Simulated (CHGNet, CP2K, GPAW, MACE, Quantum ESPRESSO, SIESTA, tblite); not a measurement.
## Random zinc-blende (B, In, Al)As solid solution (64 atoms): runs against a plane-wave reference

The cell holds 64 atoms: 11 Al, 32 As, 10 B and 11 In. Its edges and angles: a = 10.998 Å, b = 10.998 Å, c = 10.998 Å, α = 90.0°, β = 90.0°, γ = 90.0°. Zinc-blende lattice (a = 5.499 Å, the mean of the end members), 2 x 2 x 2 cells, metal sites filled at random with 10 B, 11 In, 11 Al; every coordinate displaced by a Gaussian of 0.02 Å. Then every atom was moved at random, 0.05 Å r.m.s. a Cartesian component.

Geometry: as built.

The reference, a calculation:

```
method                                           : Kohn-Sham DFT, PBE, SSSP efficiency 1.3.0 pseudopotentials, plane waves (Quantum ESPRESSO 7.5); sssp-pbe-1.3.0-efficiency, cutoffs 50/400 Ry, Γ point
r.m.s. force component                           : 1.83 eV/Å
longest force                                    : 7.152 eV/Å
pressure                                         : 11.62 GPa
gap (highest filled to lowest empty level) : 0.8028 eV
time                                             : 2.6 min on 4 MPI ranks of Arm Neoverse V1, shared host
CPU time                                         : 10 min
```

Runs, in no order:
A. CHGNet 0.3.0 potential: machine-learned interatomic potential CHGNet 0.3.0, trained on PBE(+U) plane-wave data
B. GPAW LDA, LCAO dzp, h 0.2 Å: Kohn-Sham DFT, LDA, PAW, atomic orbitals (dzp)
C. GPAW PBE, LCAO dzp, h 0.2 Å: Kohn-Sham DFT, PBE, PAW, atomic orbitals (dzp)
D. CP2K PBE, DZVP-UZH, 800/50 Ry, diagonalisation: Kohn-Sham DFT, PBE, GTH-PBE pseudopotentials, Gaussian and plane waves, DZVP-MOLOPT (UZH set), diagonalisation
E. CHGNet r2SCAN potential: machine-learned interatomic potential CHGNet r2SCAN, trained on r2SCAN plane-wave data

**Question.** Rank the runs by how far their forces lie from the reference's, least first.

D, C, B, E, A.

```csv
run,"Δ force, r.m.s. (meV/Å)",share of r.m.s. force (%)
"D. CP2K PBE, DZVP-UZH, 800/50 Ry, diagonalisation",35.0,1.91
"C. GPAW PBE, LCAO dzp, h 0.2 Å",52.8,2.89
"B. GPAW LDA, LCAO dzp, h 0.2 Å",108,5.92
E. CHGNet r2SCAN potential,367,20.1
A. CHGNet 0.3.0 potential,588,32.1
```

Machine-learned potentials mimic data converged in k, so the reference's own k-point error enters their differences. The electronic-structure runs sample only Γ, in a cell whose shortest periodic width is 11 Å.

[Logs are printed without paths, hosts, clocks, repeated set-up lines and the standing remarks that a program may print on its own settings, such as how far it seeks lower states.]

[Hosts, paths, dates, database ids (printed as entryN), source tags and the programs' standing remarks are cut or masked in the printed files.]
